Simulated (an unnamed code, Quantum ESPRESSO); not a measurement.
# Band edges of 2H-MoSSe, 1 layer under strain, part 2 of 2

How do the band edges of 2H-MoSSe, 1 layer move against the vacuum when the sheet is stretched?

Quantum ESPRESSO 7.5; plane-wave DFT, PBE, GBRV ultrasoft pseudopotentials; geometry by the unnamed code with PAW datasets.

So far: The structure; Relaxation with the unnamed code.

### Step 3. The script

Under ESM bc1 levels count from the vacuum, or from the mean of the two vacuum levels where the sheet has a dipole, so band edges at unlike strains can be compared.

Level of this step: plane-wave DFT, PBE, GBRV ultrasoft pseudopotentials (Quantum ESPRESSO 7.5).

Contents of run.py:

```python
import json
import numpy as np
from ase import Atoms
from ase.calculators.espresso import Espresso, EspressoProfile

profile = EspressoProfile(command='mpirun -n 2 pw.x -nk 2', pseudo_dir='../pseudo')
pseudopotentials = {'Mo': 'mo_pbe_v1.uspp.F.UPF', 'S': 's_pbe_v1.4.uspp.F.UPF', 'Se': 'se_pbe_v1.uspp.F.UPF'}
system = {'ecutwfc': 40, 'ecutrho': 200, 'occupations': 'smearing', 'smearing': 'fd', 'degauss': 0.002}


def calculator(name, kpts, **extra):
    data = dict(control=dict(tprnfor=True, verbosity='high', disk_io='none'),
                system=system | extra,
                electrons=dict(conv_thr=1e-09, mixing_beta=0.4, mixing_mode='plain',
                               electron_maxstep=100))
    return Espresso(profile=profile, directory=name, pseudopotentials=pseudopotentials, kpts=kpts, input_data=data)


def centre(atoms):
    z = atoms.positions[:, 2]
    atoms.positions[:, 2] -= (z.max() + z.min()) / 2  # ESM wants the slab about z = 0
    return atoms

sheet = Atoms(
    ['Se', 'Mo', 'S'],
    scaled_positions=[
        [0.3333333333, 0.6666666667, 0.4125755266],
        [0.0000000000, 0.0000000000, 0.5052123365],
        [0.3333333333, 0.6666666667, 0.5882953937]],
    cell=[
        [3.251323016085, 0.000000000000, 0.000000000000],
        [-1.625661508042, 2.815728327838, 0.000000000000],
        [0.000000000000, 0.000000000000, 18.393071378200]],
    pbc=True)

rows = []
for strain in [-0.03, -0.015, 0.0, 0.015, 0.03]:
    atoms = sheet.copy()
    atoms.set_cell(sheet.cell.array * [[1 + strain], [1 + strain], [1]], scale_atoms=True)
    atoms = centre(atoms)
    atoms.calc = calculator(f's{strain:+.3f}', (12, 12, 1), assume_isolated='esm', esm_bc='bc1', nbnd=17)
    energy = atoms.get_potential_energy()
    levels = np.array([atoms.calc.get_eigenvalues(kpt=i) for i in range(len(atoms.calc.get_ibz_k_points()))])
    top, bottom = levels[:, 12].max(), levels[:, 13].min()
    direct = (levels[:, 13] - levels[:, 12]).min()
    rows.append([strain, energy, top, bottom, direct])
    print(f'strain {strain:+.3f}: E = {energy:.5f} eV, valence top {top:.3f}, conduction bottom {bottom:.3f}, '
          f'gap {bottom - top:.3f}, least direct gap {direct:.3f} eV')

x, energy, top, bottom, direct = np.array(rows).T
area = np.linalg.norm(np.cross(*sheet.cell[:2]))
stiffness = np.polyfit(x, energy, 2)[0] / area * 16.0218  # C11 + C12, heights clamped
print(f'valence and conduction edges move by {np.polyfit(x, top, 1)[0]:.2f} and {np.polyfit(x, bottom, 1)[0]:.2f} eV per unit biaxial strain')
print(f'C11 + C12 with clamped heights: {stiffness:.1f} N/m')
json.dump(dict(rows=rows, stiffness=stiffness), open('result.json', 'w'))
```

The run is started by

```console
$ OMP_NUM_THREADS=1 python run.py
```

What it wrote:

```text
strain -0.030: E = -2819.15035 eV, valence top -5.582, conduction bottom -3.860, gap 1.722, least direct gap 1.863 eV
strain -0.015: E = -2819.22709 eV, valence top -5.619, conduction bottom -3.911, gap 1.708, least direct gap 1.708 eV
strain +0.000: E = -2819.25040 eV, valence top -5.647, conduction bottom -4.092, gap 1.556, least direct gap 1.567 eV
strain +0.015: E = -2819.22606 eV, valence top -5.591, conduction bottom -4.263, gap 1.328, least direct gap 1.440 eV
strain +0.030: E = -2819.15956 eV, valence top -5.545, conduction bottom -4.423, gap 1.121, least direct gap 1.325 eV
valence and conduction edges move by 0.69 and -9.86 eV per unit biaxial strain
C11 + C12 with clamped heights: 185.6 N/m
```

The input that ASE wrote for the first run, and its log:

```
&CONTROL
   verbosity        = 'high'
   tprnfor          = .true.
   disk_io          = 'none'
   pseudo_dir       = '../pseudo'
/
&SYSTEM
   nbnd             = 17
   ecutwfc          = 40
   ecutrho          = 200
   occupations      = 'smearing'
   degauss          = 0.002
   smearing         = 'fd'
   assume_isolated  = 'esm'
   esm_bc           = 'bc1'
   ntyp             = 3
   nat              = 3
   ibrav            = 0
/
&ELECTRONS
   electron_maxstep = 100
   conv_thr         = 1e-09
   mixing_mode      = 'plain'
   mixing_beta      = 0.4
/
&IONS
/
&CELL
/
&FCP
/
&RISM
/
ATOMIC_SPECIES
Se 78.971 se_pbe_v1.uspp.F.UPF
Mo 95.95 mo_pbe_v1.uspp.F.UPF
S 32.06 s_pbe_v1.4.uspp.F.UPF

K_POINTS automatic
12 12 1  0 0 0

CELL_PARAMETERS angstrom
3.15378332560245 0.00000000000000 0.00000000000000
-1.57689166280074 2.73125647800286 0.00000000000000
0.00000000000000 0.00000000000000 18.39307137820000

ATOMIC_POSITIONS angstrom
Se -0.0000000002 1.8208376521 -1.6160140291  
Mo 0.0000000000 0.0000000000 0.0878614277  
S -0.0000000002 1.8208376521 1.6160140291
```

```text
Program PWSCF v.7.5 starts
[citation notice left out]

     Parallel version (MPI & OpenMP), running on       2 processor cores
     Number of MPI processes:                 2
     Threads/MPI process:                     1

     MPI processes distributed on     1 nodes
[... 1 line left out ...]

Warning: card &CELL ignored
Warning: card &FCP ignored
Warning: card &RISM ignored

     Current dimensions of program PWSCF are:
     Max number of different atomic species (ntypx) = 10
     Max number of k-points (npk) =  40000
     Max angular momentum in pseudopotentials (lmaxx) =  4
     Message from routine setup:
     using ibrav=0 with symmetry is DISCOURAGED, use correct ibrav instead

     K-points division:     npool     =       2
     Subspace diagonalization in iterative solution of the eigenvalue problem:
     a serial algorithm will be used

     G-vector sticks info
     --------------------
     sticks:   dense  smooth     PW     G-vecs:    dense   smooth      PW
     Sum         499     379    121                51211    36373    6341

     Using Slab Decomposition

     bravais-lattice index     =            0
     lattice parameter (alat)  =       5.9598  a.u.
     unit-cell volume          =    1069.1661 (a.u.)^3
     number of atoms/cell      =            3
     number of atomic types    =            3
     number of electrons       =        26.00
     number of Kohn-Sham states=           17
     kinetic-energy cutoff     =      40.0000  Ry
     charge density cutoff     =     200.0000  Ry
     scf convergence threshold =      1.0E-09
     mixing beta               =       0.4000
     number of iterations used =            8  plain     mixing
     Exchange-correlation=  SLA  PW   PBX  PBC
                           (   1   4   3   4   0   0   0)

     Effective Screening Medium Method
     =================================
     Boundary Conditions: Vacuum-Slab-Vacuum
     total charge in unit cell        =   0.0000
     grid points for fit at edges     =        4

[... 10 lines left out ...]
     PseudoPot. # 1 for Se read from file:
     ../pseudo/se_pbe_v1.uspp.F.UPF
     Pseudo is Ultrasoft + core correction, Zval =  6.0
     Generated by new atomic code, or converted to UPF format
     Using radial grid of  877 points,  6 beta functions with:
                l(1) =   0
                l(2) =   0
                l(3) =   1
                l(4) =   1
                l(5) =   2
                l(6) =   2
     Q(r) pseudized with  8 coefficients,  rinner =    1.300   1.300   1.300
                                                       1.300   1.300

     PseudoPot. # 2 for Mo read from file:
     ../pseudo/mo_pbe_v1.uspp.F.UPF
     Pseudo is Ultrasoft + core correction, Zval = 14.0
     Generated by new atomic code, or converted to UPF format
     Using radial grid of  889 points,  6 beta functions with:
                l(1) =   0
                l(2) =   0
[... 537 lines left out ...]

          k = 0.0000 0.0000 0.0000 (  4515 PWs)   bands (ev):

   -66.3265 -40.5365 -40.2441 -40.2441 -20.1478 -18.7687 -11.3560  -8.0232
    -8.0232  -7.7470  -6.6700  -6.6700  -5.7975  -2.5097  -2.5097  -2.1217
    -2.1217

     occupation numbers
     1.0000   1.0000   1.0000   1.0000   1.0000   1.0000   1.0000   1.0000
     1.0000   1.0000   1.0000   1.0000   1.0000   0.0000   0.0000   0.0000
     0.0000

[... 144 lines left out ...]

     the Fermi energy is    -4.8753 ev

!    total energy              =    -207.20374696 Ry
     estimated scf accuracy    <          7.1E-10 Ry
     smearing contrib. (-TS)   =      -0.00000000 Ry
     internal energy E=F+TS    =    -207.20374696 Ry

     The total energy is F=E-TS. E is the sum of the following terms:
     one-electron contribution =     694.23851216 Ry
     hartree contribution      =    -350.99632251 Ry
     xc contribution           =     -57.68348120 Ry
     ewald contribution        =    -492.76245541 Ry

     convergence has been achieved in  25 iterations

     negative rho (up, down):  2.448E-03 0.000E+00

     Forces acting on atoms (cartesian axes, Ry/au):

     atom    1 type  1   force =     0.00000000    0.00000000   -0.02441241
     atom    2 type  2   force =     0.00000000    0.00000000    0.00031119
     atom    3 type  3   force =     0.00000000    0.00000000    0.02420935
     The non-local contrib.  to forces
     atom    1 type  1   force =     0.00000000   -0.00000000    0.28590905
     atom    2 type  2   force =     0.00000000    0.00000000   -0.01517547
     atom    3 type  3   force =     0.00000000    0.00000000   -0.26216617
     The ionic contribution  to forces
     atom    1 type  1   force =     0.00000000   -0.00000000  -47.21858409
     atom    2 type  2   force =    -0.00000000    0.00000000    0.84153852
     atom    3 type  3   force =     0.00000000   -0.00000000   46.37704557
     The local contribution  to forces
     atom    1 type  1   force =     0.00000000   -0.00000000   46.93754867
     atom    2 type  2   force =     0.00000000    0.00000000   -0.82520147
     atom    3 type  3   force =     0.00000000   -0.00000000  -46.10375938
     The core correction contribution to forces
     atom    1 type  1   force =    -0.00000000    0.00000000   -0.02929234
     atom    2 type  2   force =     0.00000000   -0.00000000   -0.00086929
     atom    3 type  3   force =    -0.00000000    0.00000000    0.01317234
     The Hubbard contrib.    to forces
     atom    1 type  1   force =     0.00000000    0.00000000    0.00000000
     atom    2 type  2   force =     0.00000000    0.00000000    0.00000000
     atom    3 type  3   force =     0.00000000    0.00000000    0.00000000
     The SCF correction term to forces
     atom    1 type  1   force =    -0.00000000   -0.00000000    0.00000630
     atom    2 type  2   force =    -0.00000000   -0.00000000    0.00001891
     atom    3 type  3   force =    -0.00000000   -0.00000000   -0.00008302

     Total force =     0.034382     Total SCF correction =     0.000085
     Message from routine punch:
     Nothing written, as per user request (disk_io='none')

[... 1 line left out ...]

[... 1 line left out ...]

[... 1 line left out ...]

[... 3 lines left out ...]

[... 1 line left out ...]

[... 2 lines left out ...]

[... 1 line left out ...]

[... 1 line left out ...]

=------------------------------------------------------------------------------=
   JOB DONE.
=------------------------------------------------------------------------------=
```

This step gave:

```
biaxial stiffness : 185.6 N/m
```

The band edge from the vacuum level by biaxial strain:

| biaxial strain (%) | valence top (eV) | conduction bottom (eV) |
| --- | --- | --- |
| -3.00 | -5.58 | -3.86 |
| -1.50 | -5.62 | -3.91 |
| 0.00 | -5.65 | -4.09 |
| 1.50 | -5.59 | -4.26 |
| 3.00 | -5.54 | -4.42 |

Gap against biaxial strain:

| biaxial strain (%) | on the mesh (eV) | least direct (eV) |
| --- | --- | --- |
| -3.00 | 1.72 | 1.86 |
| -1.50 | 1.71 | 1.71 |
| 0.00 | 1.56 | 1.57 |
| 1.50 | 1.33 | 1.44 |
| 3.00 | 1.12 | 1.32 |

Energy over the lowest against biaxial strain:

| biaxial strain (%) | energy over the lowest (meV) |
| --- | --- |
| -3.00 | 100 |
| -1.50 | 23.3 |
| 0.00 | 0 |
| 1.50 | 24.3 |
| 3.00 | 90.8 |

### Step 4. The script: PBE, SSSP efficiency

Level of this step: plane-wave DFT, PBE, SSSP efficiency pseudopotentials (Quantum ESPRESSO 7.5).

run.py is the input of step 3 with these lines changed:

```diff
@@ -6,4 +6,4 @@
 profile = EspressoProfile(command='mpirun -n 2 pw.x -nk 2', pseudo_dir='../pseudo')
-pseudopotentials = {'Mo': 'mo_pbe_v1.uspp.F.UPF', 'S': 's_pbe_v1.4.uspp.F.UPF', 'Se': 'se_pbe_v1.uspp.F.UPF'}
-system = {'ecutwfc': 40, 'ecutrho': 200, 'occupations': 'smearing', 'smearing': 'fd', 'degauss': 0.002}
+pseudopotentials = {'Mo': 'Mo_ONCV_PBE-1.0.oncvpsp.upf', 'S': 's_pbe_v1.4.uspp.F.UPF', 'Se': 'Se_pbe_v1.uspp.F.UPF'}
+system = {'ecutwfc': 45, 'ecutrho': 360, 'occupations': 'smearing', 'smearing': 'fd', 'degauss': 0.002}
```

The run is started by

```console
$ OMP_NUM_THREADS=1 python run.py
```

What it wrote:

```text
strain -0.030: E = -2789.29721 eV, valence top -5.579, conduction bottom -3.856, gap 1.724, least direct gap 1.868 eV
strain -0.015: E = -2789.37495 eV, valence top -5.617, conduction bottom -3.903, gap 1.713, least direct gap 1.713 eV
strain +0.000: E = -2789.39915 eV, valence top -5.644, conduction bottom -4.085, gap 1.559, least direct gap 1.573 eV
strain +0.015: E = -2789.37563 eV, valence top -5.586, conduction bottom -4.255, gap 1.331, least direct gap 1.445 eV
strain +0.030: E = -2789.30962 eV, valence top -5.540, conduction bottom -4.416, gap 1.123, least direct gap 1.331 eV
valence and conduction edges move by 0.74 and -9.83 eV per unit biaxial strain
C11 + C12 with clamped heights: 186.2 N/m
```

Read from the output:

- biaxial stiffness: 186.2 N/m

The band edge from the vacuum level by biaxial strain:

| biaxial strain (%) | valence top (eV) | conduction bottom (eV) |
| --- | --- | --- |
| -3.00 | -5.58 | -3.86 |
| -1.50 | -5.62 | -3.90 |
| 0.00 | -5.64 | -4.08 |
| 1.50 | -5.59 | -4.26 |
| 3.00 | -5.54 | -4.42 |

The gap by biaxial strain:

| biaxial strain (%) | on the mesh (eV) | least direct (eV) |
| --- | --- | --- |
| -3.00 | 1.72 | 1.87 |
| -1.50 | 1.71 | 1.71 |
| 0.00 | 1.56 | 1.57 |
| 1.50 | 1.33 | 1.45 |
| 3.00 | 1.12 | 1.33 |

The energy over the lowest by biaxial strain:

| biaxial strain (%) | energy over the lowest (meV) |
| --- | --- |
| -3.00 | 102 |
| -1.50 | 24.2 |
| 0.00 | 0 |
| 1.50 | 23.5 |
| 3.00 | 89.5 |

### Step 5. The script, with ecutwfc = 10

One more run, with a changed input.

Level of this step: plane-wave DFT, PBE, GBRV ultrasoft pseudopotentials (Quantum ESPRESSO 7.5).

run.py is the input of step 3 with these lines changed:

```diff
@@ -7,3 +7,3 @@
 pseudopotentials = {'Mo': 'mo_pbe_v1.uspp.F.UPF', 'S': 's_pbe_v1.4.uspp.F.UPF', 'Se': 'se_pbe_v1.uspp.F.UPF'}
-system = {'ecutwfc': 40, 'ecutrho': 200, 'occupations': 'smearing', 'smearing': 'fd', 'degauss': 0.002}
+system = {'ecutwfc': 10, 'ecutrho': 200, 'occupations': 'smearing', 'smearing': 'fd', 'degauss': 0.002}
 
@@ -14,3 +14,3 @@
                 electrons=dict(conv_thr=1e-09, mixing_beta=0.4, mixing_mode='plain',
-                               electron_maxstep=100))
+                               electron_maxstep=60))
     return Espresso(profile=profile, directory=name, pseudopotentials=pseudopotentials, kpts=kpts, input_data=data)
@@ -36,3 +36,3 @@
 rows = []
-for strain in [-0.03, -0.015, 0.0, 0.015, 0.03]:
+for strain in [-0.03, -0.015, 0.0]:
     atoms = sheet.copy()
```

The run is started by

```console
$ OMP_NUM_THREADS=1 python run.py
```

What it wrote:

```text
strain -0.030: E = -2797.87114 eV, valence top -5.928, conduction bottom -4.550, gap 1.378, least direct gap 1.791 eV
strain -0.015: E = -2798.03993 eV, valence top -5.740, conduction bottom -4.715, gap 1.025, least direct gap 1.645 eV
strain +0.000: E = -2797.88693 eV, valence top -5.956, conduction bottom -4.789, gap 1.167, least direct gap 1.532 eV
valence and conduction edges move by -0.94 and -7.95 eV per unit biaxial strain
C11 + C12 with clamped heights: 1251.4 N/m
```

The run finished, but its numbers are not taken as the system's. The fault: a cutoff far too low.

Beside the run it was changed from:

| quantity | this run | unchanged run | difference |
| --- | --- | --- | --- |
| biaxial stiffness (N/m) | 1251 | 185.6 | 1066 |
| SCF iterations | 50 | 118 |  |

The changed run covers the first three points of the series alone, which enters its fits.

The physical values in this table move by up to 5.7e+02 %.

### Step 6. A check by hand

Under equal strain ε in the plane, E = A (C11 + C12) ε². From the points at ±1.5 %: d²E/dε² = (23.31 + 24.33 − 2 × 0.00) meV / 0.015² = 212 eV, and 212/(2 × 9.155 Å²) × 16.02 = 185 N/m.

### Step 7. Outcome

```yaml
c11_c12_heights_clamped_pbe_gbrv_ultrasoft: 186 N/m
gap_on_the_mesh_at_zero_strain_pbe_gbrv_ultrasoft: 1.56 eV
valence_top_below_the_mean_of_the_two_vacuum_levels_at_zero_strain_pbe_gbrv_ultrasoft: 5.65 eV
c11_c12_heights_clamped_pbe_sssp_efficiency: 186 N/m
gap_on_the_mesh_at_zero_strain_pbe_sssp_efficiency: 1.56 eV
valence_top_below_the_mean_of_the_two_vacuum_levels_at_zero_strain_pbe_sssp_efficiency: 5.64 eV
```

What this shows: The sheet's biaxial stiffness comes to 186 N/m and its gap at zero strain to 1.56 eV (PBE, GBRV ultrasoft). From −3 % to +3 % the gap on the mesh goes from 1.72 to 1.12 eV; it is direct at some strains and indirect at others. The valence top and conduction bottom bend along the series, so the script's straight-line slope describes them poorly. Heights are clamped under strain, which makes a sheet with several atomic planes too stiff. Semilocal gaps are too small. The sheet carries a dipole, so the two faces have unlike vacuum levels and the zero lies between them. Spin-orbit coupling is left out; depending on the atoms that carry the levels of interest, it can split and shift them by tens to hundreds of meV.

[Logs are printed without paths, hosts, clocks, repeated set-up lines and the standing remarks that a program may print on its own settings, such as how far it seeks lower states.]

[Hosts, paths, dates, database ids (printed as entryN), source tags and the programs' standing remarks are cut or masked in the printed files.]

[Maps of the electrostatic potential energy from the unnamed code leave out the sawtooth potential of an applied field or a dipole correction, so their vacuum need not be flat; planar profiles and work functions include it.]
